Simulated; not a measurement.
# Binding across the interface in twisted Zr2CO2 MXene/1T-TaS2 bilayer, 21.79° (56 atoms)

How much energy holds the two parts of twisted Zr2CO2 MXene/1T-TaS2 bilayer, 21.79° (56 atoms) together, how does it fall off with distance, and how much does it hang on the functional?

Main program and level: unnamed code; Kohn-Sham DFT, PBE+D3(BJ), PAW (set soft_2), plane waves.

### Step 1. The starting structure

The cell holds 56 atoms: 7 C, 14 Zr, 14 O, 7 Ta and 14 S. Cell: a = 8.824 Å, b = 8.824 Å, c = 22.570 Å, α = 90.0°, β = 90.0°, γ = 120.0°. It derives from Zr2CO2 and TaS2. Zr2CO2 MXene (a = 3.31 Å) under 1T-TaS2 (a = 3.36 Å), bilayer, commensurate cell of 7 unit cells a layer, twist 21.79 deg, both strained to the mean lattice constant; facing planes 2.91 Å apart; 12 Å of vacuum; layers as built, displaced by a Gaussian of 0.01 Å. Regions: layer 1, 35 atoms (7 C, 14 Zr and 14 O); layer 2, 21 atoms (7 Ta and 14 S). Vacuum lies along c.

What the set-up can't give: Spin–orbit coupling is left out, which matters for the levels of the heavy elements.

### Step 2. Single point at the start

The forces at the start show how far the geometry lies from a minimum of this functional.

input.yaml reads:

```yaml
crystal:
  lattice:
    - [8.8236, 0.0, 0.0]
    - [-4.4118, 7.64146, 0.0]
    - [0.0, 0.0, 22.57]
  atoms:
    - { symbol: C, position: [0.00155, 0.99951, 0.36737] }
    - { symbol: Zr, position: [0.19377, 0.23998, 0.42861] }
    - { symbol: Zr, position: [0.23732, 0.04589, 0.30706] }
    - { symbol: O, position: [0.23793, 0.0466, 0.4692] }
    - { symbol: O, position: [0.19037, 0.23917, 0.26584] }
    - { symbol: C, position: [0.14157, 0.42809, 0.36718] }
    - { symbol: Zr, position: [0.33387, 0.66772, 0.429] }
    - { symbol: Zr, position: [0.38022, 0.47686, 0.30711] }
    - { symbol: O, position: [0.38294, 0.47771, 0.46957] }
    - { symbol: O, position: [0.33551, 0.66955, 0.26597] }
    - { symbol: C, position: [0.28912, 0.85834, 0.36754] }
    - { symbol: Zr, position: [0.47592, 0.09652, 0.42888] }
    - { symbol: Zr, position: [0.52247, 0.90161, 0.30681] }
    - { symbol: O, position: [0.5227, 0.90356, 0.47032] }
    - { symbol: O, position: [0.47669, 0.09491, 0.26596] }
    - { symbol: C, position: [0.42746, 0.28469, 0.36715] }
    - { symbol: Zr, position: [0.61983, 0.52483, 0.42865] }
    - { symbol: Zr, position: [0.66698, 0.33169, 0.30713] }
    - { symbol: O, position: [0.66795, 0.3344, 0.46886] }
    - { symbol: O, position: [0.61854, 0.52493, 0.26559] }
    - { symbol: C, position: [0.57014, 0.71504, 0.36937] }
    - { symbol: Zr, position: [0.76218, 0.95108, 0.4291] }
    - { symbol: Zr, position: [0.80974, 0.76353, 0.30758] }
    - { symbol: O, position: [0.80925, 0.76015, 0.46995] }
    - { symbol: O, position: [0.76186, 0.95268, 0.26594] }
    - { symbol: C, position: [0.71353, 0.14288, 0.36799] }
    - { symbol: Zr, position: [0.90296, 0.37953, 0.42807] }
    - { symbol: Zr, position: [0.95259, 0.19072, 0.30677] }
    - { symbol: O, position: [0.95507, 0.19302, 0.46929] }
    - { symbol: O, position: [0.90511, 0.38205, 0.26575] }
    - { symbol: C, position: [0.85488, 0.5696, 0.36795] }
    - { symbol: Zr, position: [0.04966, 0.81044, 0.42795] }
    - { symbol: Zr, position: [0.09588, 0.62104, 0.30742] }
    - { symbol: O, position: [0.09536, 0.61817, 0.46969] }
    - { symbol: O, position: [0.04862, 0.81045, 0.26493] }
    - { symbol: Ta, position: [0.468, 0.06504, 0.66618] }
    - { symbol: S, position: [0.7051, 0.25517, 0.73419] }
    - { symbol: S, position: [0.65811, 0.01701, 0.59787] }
    - { symbol: Ta, position: [0.3261, 0.34998, 0.66661] }
    - { symbol: S, position: [0.56385, 0.54059, 0.73435] }
    - { symbol: S, position: [0.51326, 0.30092, 0.59879] }
    - { symbol: Ta, position: [0.6084, 0.78006, 0.66551] }
    - { symbol: S, position: [0.84682, 0.96872, 0.73364] }
    - { symbol: S, position: [0.80003, 0.73094, 0.59845] }
    - { symbol: Ta, position: [0.89451, 0.20777, 0.66555] }
    - { symbol: S, position: [0.13284, 0.39686, 0.73402] }
    - { symbol: S, position: [0.08712, 0.16024, 0.59893] }
    - { symbol: Ta, position: [0.75376, 0.49542, 0.6668] }
    - { symbol: S, position: [0.98951, 0.68491, 0.73451] }
    - { symbol: S, position: [0.94373, 0.446, 0.59913] }
    - { symbol: Ta, position: [0.03724, 0.91957, 0.66653] }
    - { symbol: S, position: [0.27639, 0.11095, 0.73399] }
    - { symbol: S, position: [0.22649, 0.87343, 0.59813] }
    - { symbol: Ta, position: [0.17957, 0.63523, 0.66686] }
    - { symbol: S, position: [0.42135, 0.82621, 0.73443] }
    - { symbol: S, position: [0.37191, 0.58875, 0.59871] }
kpoints:
  mp_grid: { grid: [3, 3, 1] }
hamiltonian:
  xc: pbe
  dispersion: d3bj
scf:
  occupations: { method: fermi_dirac, width: 0.025 }
output:
  forces: true
```

Started as:

```console
dft run input.yaml --threads 8 --pin off --max-ram 31232MiB --backend cpu --events-out ev --progress --plain --runs-dir out
```

Numbers of over 12 decimals in the logs are rounded to 6 here.

Output:

```text
Engine: dft, aarch64-unknown-linux-gnu
Pseudopotentials: kind: paw
Pseudopotential: C, paw, valence charge 4, recommended cutoff 420 eV (normal), C.paw
Pseudopotential: Zr, paw, valence charge 12, recommended cutoff 420 eV (normal), Zr.paw
Pseudopotential: O, paw, valence charge 6, recommended cutoff 420 eV (normal), O.paw
Pseudopotential: Ta, paw, valence charge 13, recommended cutoff 420 eV (normal), Ta.paw
Pseudopotential: S, paw, valence charge 6, recommended cutoff 420 eV (normal), S.paw
[... 5 lines on functional and potentials left out ...]
Crystal: 56 atoms, lattice volume = 1521.786 Å³
Basis set: ecut = 420 eV, 29793 PW (Γ), exchange–correlation on 120×120×320 points (8 copies of the dense FFT grid, shifted against one another)
Bands: 284, of which v1, the nominal top of the filled ones, is band 228 counted from 1 (227 counted from 0)
Symmetry: 1 space group operations
Space group: P1 (ITA 1), of the structure as read, at distance tolerance 1.2e-4 Å
k-points: 5 of 9 (time reversal used)
[... 11 lines on functional and potentials left out ...]
Initial density: superposition of atomic densities (neutral atoms: chi_scale 0, normalization atom), corrected by the library's trained network
Initial wavefunctions: pseudopotential atomic-orbital guess
Functional: x = pbe(κ = 0.804, μ = 0.219515), c = pbe(β = 0.066725)
SCF iter   1: F=—  HF=-150508.523118 eV  |F-HF|=—  |Δ(HF+E_count)|=         —  Δρ=3.48e-3  dr2=5.39e-1  ethr=1.77e-3  ⟨swp⟩=7.8  Hψ=6023  notcnv=0  defer=167
preconditioner: auto → LDOS  [metal: Δε(μ)=0.011 eV  Ē_g=8.819 eV  σ=0.025 eV  W_gap=0.11  n_scr=286 (ndim 8)  ℏωp=16.1 eV  f_vac=0.413  D(μ)=14.99/eV (n_scr^D=50)  β→1.0]
SCF iter   2: F=—  HF=-150508.854383 eV  |F-HF|=—  |Δ(HF+E_count)|=   3.31e-1  Δρ=7.66e-3  dr2=2.90e0  ethr=1.18e-4  ⟨swp⟩=3.2  Hψ=2590  notcnv=0  defer=217
SCF iter   3: F=—  HF=-150508.637421 eV  |F-HF|=—  |Δ(HF+E_count)|=   2.17e-1  Δρ=3.82e-3  dr2=1.71e0  ethr=1.18e-4  ⟨swp⟩=4.4  Hψ=3412  notcnv=0  defer=207
SCF iter   4: F=—  HF=-150508.485674 eV  |F-HF|=—  |Δ(HF+E_count)|=   1.52e-1  Δρ=2.52e-3  dr2=3.56e-1  ethr=1.18e-4  ⟨swp⟩=2.2  Hψ=1742  notcnv=0  defer=206
SCF iter   5: F=—  HF=-150508.434582 eV  |F-HF|=—  |Δ(HF+E_count)|=   5.11e-2  Δρ=6.45e-4  dr2=2.98e-2  ethr=7.83e-5  ⟨swp⟩=2.6  Hψ=1967  notcnv=0  defer=205
SCF iter   6: F=—  HF=-150508.431100 eV  |F-HF|=—  |Δ(HF+E_count)|=   3.48e-3  Δρ=2.96e-4  dr2=2.51e-3  ethr=6.55e-6  ⟨swp⟩=2.0  Hψ=1856  notcnv=0  defer=205
SCF iter   7: F=—  HF=-150508.430903 eV  |F-HF|=—  |Δ(HF+E_count)|=   1.98e-4  Δρ=1.14e-4  dr2=2.93e-4  ethr=5.51e-7  ⟨swp⟩=2.0  Hψ=1784  notcnv=0  defer=205
SCF iter   8: F=—  HF=-150508.430958 eV  |F-HF|=—  |Δ(HF+E_count)|=   5.56e-5  Δρ=7.13e-5  dr2=2.11e-4  ethr=6.44e-8  ⟨swp⟩=2.2  Hψ=1916  notcnv=0  defer=205
SCF iter   9: F=—  HF=-150508.430933 eV  |F-HF|=—  |Δ(HF+E_count)|=   2.55e-5  Δρ=3.25e-5  dr2=3.45e-5  ethr=4.63e-8  ⟨swp⟩=2.0  Hψ=1844  notcnv=0  defer=205
SCF iter  10: F=—  HF=-150508.429919 eV  |F-HF|=—  |Δ(HF+E_count)|=   1.01e-3  Δρ=1.74e-5  dr2=7.93e-6  ethr=7.57e-9  ⟨swp⟩=2.0  Hψ=1821  notcnv=0  defer=205
SCF iter  11: F=—  HF=-150508.429919 eV  |F-HF|=—  |Δ(HF+E_count)|=   9.35e-7  Δρ=1.16e-5  dr2=3.76e-6  ethr=1.74e-9  ⟨swp⟩=2.0  Hψ=1961  notcnv=0  defer=205
SCF iter  12: F=—  HF=-150508.429920 eV  |F-HF|=—  |Δ(HF+E_count)|=   1.92e-7  Δρ=5.60e-6  dr2=1.07e-6  ethr=8.27e-10  ⟨swp⟩=2.0  Hψ=1825  notcnv=0  defer=205
SCF iter  13: F=—  HF=-150508.429920 eV  |F-HF|=—  |Δ(HF+E_count)|=   2.80e-7  Δρ=2.74e-6  dr2=2.61e-7  ethr=2.35e-10  ⟨swp⟩=2.2  Hψ=1768  notcnv=0  defer=205
SCF iter  14: F=-150508.429920 eV  HF=-150508.429920 eV  |F-HF|=8.03e-9  |Δ(HF+E_count)|=   2.92e-8  Δρ=1.43e-6  dr2=4.78e-8  ethr=2.20e-11  ⟨swp⟩=4.0  Hψ=4338  notcnv=0
SCF 1 converged in 14 iterations: F = -150508.429920 eV  dr2 = 4.78e-8
  greatest PAW one-centre occupation: 0.999 electrons in one spin orbital (limit 2), on the Ta atom at site 47 (counted from 0), in its partial waves of l = 0
SCF converged after 14 iterations
Free energy (F): -150508.429920 eV
Harris-Foulkes:  -150508.429920 eV  (|F-HF|=8.03e-9)
Internal energy: -150508.397552 eV  (E = F + TS)
E sigma→0 (E₀):  -150508.413736 eV
Entropy (-TS):   -0.032368 eV (-0.578 meV/atom)
Fermi energy:    4.467917 eV
--- Per-component energies (eV) ---
  E_band       = -5961.324962
  E_kinetic    = 11807.947826
  E_local      = -236370.932309  (includes V_loc(G=0)·N_el)
  E_nonlocal   = 2427.198227
  E_hartree    = 112885.870418
  E_xc         = -6547.149644
  E_vxc        = -7093.050021  (∫ρ·V_xc dr)
  E_paw        = -111422.842211  (= ΣΔE_a)
  E_vpaw       = -2504.251887  (= ΣTr[D̂ρ^β])
  E_aug_tail   = 0.035505  (compensation charges beyond the density's cutoff)
  E_ewald      = 76726.854354
  E_disp       = -15.379717  (pairwise vdW)
  E_smearing   = -0.032368  (= −TS)
  E_closure    = -0.000000  (closes the sum)
  Σ components = -150508.429920   (vs F -150508.429920, Δ=0.00e0)
--- Forces (eV/Å), atoms counted from 1 ---
  atom   1  C     -0.15510338    -0.04684448     0.16545821
  atom   2  Zr    -0.31595720    -0.05849283     0.58963765
  atom   3  Zr     0.05550505     0.32255610    -0.80890136
  atom   4  O     -0.01645060     0.12554060    -0.23262125
  atom   5  O      0.03621543    -0.05662086     0.34452155
  atom   6  C      0.15921797     0.10662055     0.10145374
  atom   7  Zr    -0.07624113    -0.08025612     0.73687153
  atom   8  Zr     0.18549683    -0.23446922    -0.68712766
  atom   9  O     -0.02551723    -0.20366005    -0.34290133
  atom  10  O     -0.07109979    -0.21534395     0.24259168
  atom  11  C     -0.37598482    -0.14899799     0.11313659
  atom  12  Zr     0.29984600    -0.12382081     0.48758825
  atom  13  Zr    -0.01450928     0.53914339    -0.47756006
  atom  14  O     -0.00003783     0.10831570    -0.46817022
[...]
atom  55  S     -0.14200802     0.00252720     0.15836669
  atom  56  S     -0.13847448    -0.04990566    -0.14341232
  max |Σ_I F_I| component: 6.52e-5 eV/Å
```

It took 62 s on 8 threads of Arm Neoverse V1, shared host; peak memory 8.6 GiB; 8.1 min of CPU time.

The r.m.s. force at the start is 0.27 eV/Å.

### Step 3. Relaxation

With the cell held, the atoms are moved downhill towards a nearby minimum.

input.yaml reads:

```yaml
crystal:
  lattice:
    - [8.8236, 0.0, 0.0]
    - [-4.4118, 7.64146, 0.0]
    - [0.0, 0.0, 22.57]
  atoms:
    [... the 56 atom lines of step 2 ...]
kpoints:
  mp_grid: { grid: [3, 3, 1] }
hamiltonian:
  xc: pbe
  dispersion: d3bj
scf:
  occupations: { method: fermi_dirac, width: 0.025 }
output:
  forces: true
relax:
  f_tol: 0.05
  max_steps: 120
```

Output:

```text
[...]
Crystal: 56 atoms, lattice volume = 1521.786 Å³
Basis set: ecut = 420 eV, 29793 PW (Γ), exchange–correlation on 120×120×320 points (8 copies of the dense FFT grid, shifted against one another)
Bands: 284, of which v1, the nominal top of the filled ones, is band 228 counted from 1 (227 counted from 0)
Symmetry: 1 space group operations
[...]
k-points: 5 of 9 (time reversal used)
[...]
SCF iter   1: F=—  HF=-150508.523119 eV  |F-HF|=—  |Δ(HF+E_count)|=         —  Δρ=3.48e-3  dr2=5.39e-1  ethr=1.77e-3  ⟨swp⟩=7.8  Hψ=6023  notcnv=0  defer=167
[...]
SCF iter   8: F=—  HF=-150508.429937 eV  |F-HF|=—  |Δ(HF+E_count)|=   5.51e-5  Δρ=7.09e-5  dr2=2.05e-4  ethr=6.41e-8  ⟨swp⟩=2.0  Hψ=1917  notcnv=0  defer=205
SCF iter   9: F=-150508.429897 eV  HF=-150508.429916 eV  |F-HF|=1.92e-5  |Δ(HF+E_count)|=   2.11e-5  Δρ=3.22e-5  dr2=3.31e-5  ethr=1.37e-8  ⟨swp⟩=3.0  Hψ=5052  notcnv=0
SCF 1 converged in 9 iterations: F = -150508.429897 eV  dr2 = 3.31e-5
[...]
relax step   1: F+E_penalty+E_count = -150508.42989711 eV  Δ(F+E_penalty+E_count) = +0.000e0 eV  max|allowed force component| = 8.204e-1 eV/Å  Δτ_max = 0.0000 Å  (9 SCF iters, dr2 threshold 6.25e-5 eV, accepted)
[...]
relax step   2: F+E_penalty+E_count = -150508.30250952 eV  Δ(F+E_penalty+E_count) = +1.274e-1 eV  max|allowed force component| = 9.737e-1 eV/Å  Δτ_max = 0.0934 Å  (9 SCF iters, dr2 threshold 4.21e-5 eV, rejected (line search))
[...]
relax step   3: F+E_penalty+E_count = -150508.68179845 eV  Δ(F+E_penalty+E_count) = -2.519e-1 eV  max|allowed force component| = 2.599e-1 eV/Å  Δτ_max = 0.0460 Å  (12 SCF iters, accepted)
relax step   4: F+E_penalty+E_count = -150508.71742215 eV  Δ(F+E_penalty+E_count) = -3.562e-2 eV  max|allowed force component| = 2.758e-1 eV/Å  Δτ_max = 0.0897 Å  (10 SCF iters, dr2 threshold 4.22e-6 eV, accepted)
relax step   5: F+E_penalty+E_count = -150508.74322924 eV  Δ(F+E_penalty+E_count) = -2.581e-2 eV  max|allowed force component| = 1.395e-1 eV/Å  Δτ_max = 0.0248 Å  (8 SCF iters, dr2 threshold 7.63e-6 eV, accepted)
relax step   6: F+E_penalty+E_count = -150508.73381866 eV  Δ(F+E_penalty+E_count) = +9.411e-3 eV  max|allowed force component| = 2.715e-1 eV/Å  Δτ_max = 0.1170 Å  (10 SCF iters, dr2 threshold 4.98e-6 eV, rejected (line search))
relax step   7: F+E_penalty+E_count = -150508.76056068 eV  Δ(F+E_penalty+E_count) = -1.733e-2 eV  max|allowed force component| = 8.096e-2 eV/Å  Δτ_max = 0.0560 Å  (13 SCF iters, accepted)
relax step   8: F+E_penalty+E_count = -150508.76882286 eV  Δ(F+E_penalty+E_count) = -8.262e-3 eV  max|allowed force component| = 8.175e-2 eV/Å  Δτ_max = 0.0628 Å  (12 SCF iters, accepted)
[...]
relax step   9: F+E_penalty+E_count = -150508.77177503 eV  Δ(F+E_penalty+E_count) = -2.952e-3 eV  max|allowed force component| = 4.455e-2 eV/Å  Δτ_max = 0.0218 Å  (9 SCF iters, accepted)
SCF converged after 9 iterations
Free energy (F): -150508.771775 eV
[...]
Internal energy: -150508.759574 eV  (E = F + TS)
E sigma→0 (E₀):  -150508.765675 eV
Entropy (-TS):   -0.012201 eV (-0.218 meV/atom)
Fermi energy:    4.254914 eV
[...]
Σ components = -150508.771775   (vs F -150508.771775, Δ=0.00e0)
--- Forces (eV/Å), atoms counted from 1 ---
  atom   1  C      0.00095060    -0.00272692     0.00423707
  atom   2  Zr     0.00777337     0.00377028    -0.00431748
  atom   3  Zr     0.00109930     0.00047908     0.00140799
  atom   4  O      0.00494665    -0.00419113    -0.00245052
[...]
atom  56  S      0.00870501    -0.00068697     0.01596289
  max |Σ_I F_I| component: 9.10e-5 eV/Å
--- Relaxed structure (9 steps of the walk, 7 accepted, 0 SCFs on fresh bases) ---
  F+E_penalty+E_count = -150508.77177503 eV   max|allowed force component| = 4.455e-2 eV/Å
  atoms:
    - { symbol: C, position: [0.00248927, 0.998328, 0.368087] }
    - { symbol: Zr, position: [0.192781, 0.236009, 0.429907] }
    - { symbol: Zr, position: [0.240495, 0.045844, 0.306646] }
    - { symbol: O, position: [0.240830, 0.046215, 0.469484] }
[...]
- { symbol: S, position: [0.368349, 0.593419, 0.599426] }
```

Run time: 7.4 min. Hardware: 8 threads; peak memory 8.6 GiB; 58 min of CPU time.

The relaxation converged after 9 steps, 0.342 eV below its start, with a largest force component of 0.045 eV/Å.

[end of part 1 of 3]

[Logs are printed without paths, hosts, clocks, repeated set-up lines and the standing remarks that a program may print on its own settings, such as how far it seeks lower states.]

[Hosts, paths, dates, database ids (printed as entryN), source tags and the programs' standing remarks are cut or masked in the printed files.]
